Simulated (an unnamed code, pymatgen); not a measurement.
# Powder patterns of LiMgIO with pymatgen

Aim: the powder lines of LiMgIO, from the structure by a short script. The structure is made up (other elements in a known structure type) and was relaxed with DFT (PBE) in that symmetry; it need not be stable.

Library: pymatgen 2026.9.24; kinematic powder X-ray diffraction, neutral independent atoms without anomalous dispersion, Lorentz-polarisation factor of an unpolarised beam without monochromator. For the neutron runs: kinematic powder neutron diffraction, constant wavelength, bound coherent scattering lengths of natural elements, Lorentz factor 1/(sin² θ cos θ), nuclear scattering alone.

## Run 1: Cu Kβ1 X-rays, λ = 1.39222 Å

Contents of sample.cif:

```cif
data_sample
_cell_length_a 3.51229
_cell_length_b 3.51229
_cell_length_c 5.83781
_cell_angle_alpha 90.0000
_cell_angle_beta 90.0000
_cell_angle_gamma 90.0000
_space_group_name_H-M_alt 'P4/mmm'
_space_group_IT_number 123
loop_
_space_group_symop_operation_xyz
  'x,y,z'
  '-x,-y,-z'
  '-y,x,z'
  'y,-x,-z'
  '-x,-y,z'
  'x,y,-z'
  'y,-x,z'
  '-y,x,-z'
  'x,-y,-z'
  '-x,y,z'
  '-y,-x,-z'
  'y,x,z'
  '-x,y,-z'
  'x,-y,z'
  'y,x,-z'
  '-y,-x,z'
loop_
_atom_site_label
_atom_site_type_symbol
_atom_site_fract_x
_atom_site_fract_y
_atom_site_fract_z
_atom_site_occupancy
  I1 I 0.000000 0.000000 0.500000 1
  Mg1 Mg 0.000000 0.000000 0.000000 1
  O1 O 0.500000 0.500000 0.000000 1
  Li1 Li 0.500000 0.500000 0.500000 1
```

Contents of run.py:

```python
from pymatgen.analysis.diffraction.xrd import XRDCalculator
from pymatgen.core import Structure

s = Structure.from_file("sample.cif")
print(s.composition.formula, "|", len(s), "sites | density %.3f g/cm^3" % s.density)
calc = XRDCalculator(wavelength="CuKb1", debye_waller_factors={"I": 0.48, "Mg": 0.65, "O": 0.6, "Li": 0.95})
pat = calc.get_pattern(s, two_theta_range=(5, 95))
print("two_theta,d_spacing,intensity,reflections")
for tt, d, i, hkls in zip(pat.x, pat.d_hkls, pat.y, pat.hkls):
    if i < 1:
        continue
    print(f"{tt:.3f},{d:.4f},{i:.2f}," + " ".join("(" + " ".join(map(str, h["hkl"])) + ")x%d" % h["multiplicity"] for h in hkls))
```

```console
$ python run.py
```

```text
Li1 Mg1 I1 O1 | 4 sites | density 4.016 g/cm^3
two_theta,d_spacing,intensity,reflections
13.697,5.8378,75.20,(0 0 1)x2
22.863,3.5123,99.30,(1 0 0)x4
26.747,3.0096,100.00,(1 0 1)x8
27.594,2.9189,55.47,(0 0 2)x2
32.555,2.4836,69.54,(1 1 0)x4
35.468,2.2853,28.74,(1 1 1)x8
36.129,2.2449,58.43,(1 0 2)x8
41.921,1.9459,4.49,(0 0 3)x2
43.186,1.8915,58.81,(1 1 2)x8
46.705,1.7561,22.82,(2 0 0)x4
48.279,1.7022,17.01,(1 0 3)x8
48.904,1.6817,11.41,(2 0 1)x8
52.613,1.5707,18.75,(2 1 0)x8
54.060,1.5318,8.41,(1 1 3)x8
54.637,1.5168,22.52,(2 1 1)x16
55.110,1.5048,26.15,(2 0 2)x8
56.975,1.4595,5.83,(0 0 4)x2
60.433,1.3832,23.97,(2 1 2)x16
62.196,1.3477,10.91,(1 0 4)x8
64.544,1.3037,4.86,(2 0 3)x8
67.177,1.2583,13.14,(1 1 4)x8
68.191,1.2418,6.24,(2 2 0)x4
69.435,1.2222,10.16,(2 1 3)x16
69.936,1.2146,3.80,(2 2 1)x8
72.965,1.1708,3.26,(3 0 0)x4
74.662,1.1479,4.06,(3 0 1)x8
75.062,1.1427,9.01,(2 2 2)x8
76.658,1.1224,8.42,(2 0 4)x8
77.620,1.1107,8.09,(3 1 0)x8
77.848,1.1079,3.60,(1 0 5)x8
79.283,1.0911,5.33,(3 1 1)x16
79.677,1.0866,5.00,(3 0 2)x8
[... 11 lines left out ...]
```

Run time: 1.6 s on 4 threads of Arm Neoverse V1, with other jobs on the host, peak memory 0.16 GiB.

43 lines are printed; the strongest is 101 at 26.75° (d = 3.010 Å).

## Run 2: neutrons of λ = 1.594 Å

run.py:

```python
from pymatgen.analysis.diffraction.neutron import NDCalculator
from pymatgen.core import Structure

s = Structure.from_file("sample.cif")
print(s.composition.formula, "|", len(s), "sites | density %.3f g/cm^3" % s.density)
calc = NDCalculator(wavelength=1.594, debye_waller_factors={"I": 0.66, "Mg": 1.2, "O": 1.43, "Li": 1.44})
pat = calc.get_pattern(s, two_theta_range=(5, 95))
print("2theta      d       I   hkl x multiplicity")
for tt, d, i, hkls in zip(pat.x, pat.d_hkls, pat.y, pat.hkls):
    if i >= 0.1:
        print("%7.3f %7.4f %7.2f  " % (tt, d, i) + " ".join("(" + " ".join(map(str, h["hkl"])) + ")x%d" % h["multiplicity"] for h in hkls))
```

```console
$ python run.py
```

```text
Li1 Mg1 I1 O1 | 4 sites | density 4.016 g/cm^3
2theta      d       I   hkl x multiplicity
 15.693  5.8378   70.66  (0 0 1)x2
 26.231  3.5123   39.01  (1 0 0)x4
 30.713  3.0096   71.14  (1 0 1)x8
 31.691  2.9189   61.16  (0 0 2)x2
 37.436  2.4836   87.83  (1 1 0)x4
 40.821  2.2853   39.54  (1 1 1)x8
 41.591  2.2449   31.96  (1 0 2)x8
 48.356  1.9459    6.89  (0 0 3)x2
 49.840  1.8915  100.00  (1 1 2)x8
 53.980  1.7561   42.84  (2 0 0)x4
 55.839  1.7022   21.96  (1 0 3)x8
 56.579  1.6817   19.64  (2 0 1)x8
 60.982  1.5707   15.86  (2 1 0)x8
 62.707  1.5318   15.71  (1 1 3)x8
 63.397  1.5168   34.58  (2 1 1)x16
 63.963  1.5048   62.12  (2 0 2)x8
 66.199  1.4595   14.58  (0 0 4)x2
 70.368  1.3832   24.95  (2 1 2)x16
 72.508  1.3477   11.90  (1 0 4)x8
 75.370  1.3037   10.56  (2 0 3)x8
 78.604  1.2583   43.09  (1 1 4)x8
 79.855  1.2418   20.99  (2 2 0)x4
 81.397  1.2222   22.33  (2 1 3)x16
 82.018  1.2146    8.83  (2 2 1)x8
 85.805  1.1708    4.66  (3 0 0)x4
 86.097  1.1676    2.00  (0 0 5)x2
 87.944  1.1479    9.91  (3 0 1)x8
 88.451  1.1427   35.77  (2 2 2)x8
 90.480  1.1224   34.61  (2 0 4)x8
 91.709  1.1107   33.96  (3 1 0)x8
 92.001  1.1079    9.30  (1 0 5)x8
 93.848  1.0911   13.50  (3 1 1)x16
[... 1 lines left out ...]
```

It took 1.5 s on 4 threads of Arm Neoverse V1 (shared host), peak memory 0.16 GiB.

33 lines are printed; the strongest is 112 at 49.84° (d = 1.891 Å).

## Run 3: X-rays of λ = 1 Å

File run.py:

```python
from pymatgen.analysis.diffraction.xrd import XRDCalculator
from pymatgen.core import Structure

s = Structure.from_file("sample.cif")
print(s.composition.formula, "|", len(s), "sites | density %.3f g/cm^3" % s.density)
calc = XRDCalculator(wavelength=1, debye_waller_factors={"I": 0.54, "Mg": 0.86, "O": 1.17, "Li": 1.23})
pat = calc.get_pattern(s, two_theta_range=(1, 60))
rows = sorted(zip(pat.y, pat.x, pat.d_hkls, pat.hkls), key=lambda r: -r[0])[:25]
print("the strongest lines\n     I   2theta       d  hkl")
for i, tt, d, hkls in rows:
    print("%6.1f %8.3f %7.4f  " % (i, tt, d) + " ".join("(" + " ".join(map(str, h["hkl"])) + ")x%d" % h["multiplicity"] for h in hkls))
```

```console
$ python run.py
```

```text
Li1 Mg1 I1 O1 | 4 sites | density 4.016 g/cm^3
the strongest lines
     I   2theta       d  hkl
 100.0   19.127  3.0096  (1 0 1)x8
  98.8   16.369  3.5123  (1 0 0)x4
  73.6    9.827  5.8378  (0 0 1)x2
  70.3   23.229  2.4836  (1 1 0)x4
  61.2   30.655  1.8915  (1 1 2)x8
  60.3   25.739  2.2449  (1 0 2)x8
  55.4   19.726  2.9189  (0 0 2)x2
  29.8   25.275  2.2853  (1 1 1)x8
  28.0   38.814  1.5048  (2 0 2)x8
  26.5   42.383  1.3832  (2 1 2)x16
  24.4   38.494  1.5168  (2 1 1)x16
  24.0   33.084  1.7561  (2 0 0)x4
  20.4   37.123  1.5707  (2 1 0)x8
  18.1   34.165  1.7022  (1 0 3)x8
  14.2   46.828  1.2583  (1 1 4)x8
  12.5   57.588  1.0381  (3 1 2)x16
  12.4   34.593  1.6817  (2 0 1)x8
  12.1   43.554  1.3477  (1 0 4)x8
  11.1   48.295  1.2222  (2 1 3)x16
   9.9   55.764  1.0692  (2 1 4)x16
   9.5   51.898  1.1427  (2 2 2)x8
   9.3   38.104  1.5318  (1 1 3)x8
   8.8   52.905  1.1224  (2 0 4)x8
   8.4   53.510  1.1107  (3 1 0)x8
   6.7   47.488  1.2418  (2 2 0)x4
```

Time and hardware: 1.6 s on 4 threads of Arm Neoverse V1, on a shared host, peak memory 0.17 GiB.

25 lines are printed; the strongest is 101 at 19.13° (d = 3.010 Å).

**Reading.** The cell of run 1 is tetragonal, P4/mmm. In the true structure no condition holds for general hkl: the lattice is primitive. The space group sets no further condition on zones or rows. Absences alone leave P4, P-4, P4/m, P422, P4mm, P-42m, P-4m2 and P4/mmm; intensities must choose among them.

[Logs are printed without paths, hosts, clocks, repeated set-up lines and the standing remarks that a program may print on its own settings, such as how far it seeks lower states.]

[A formula made up here can match a known compound.]
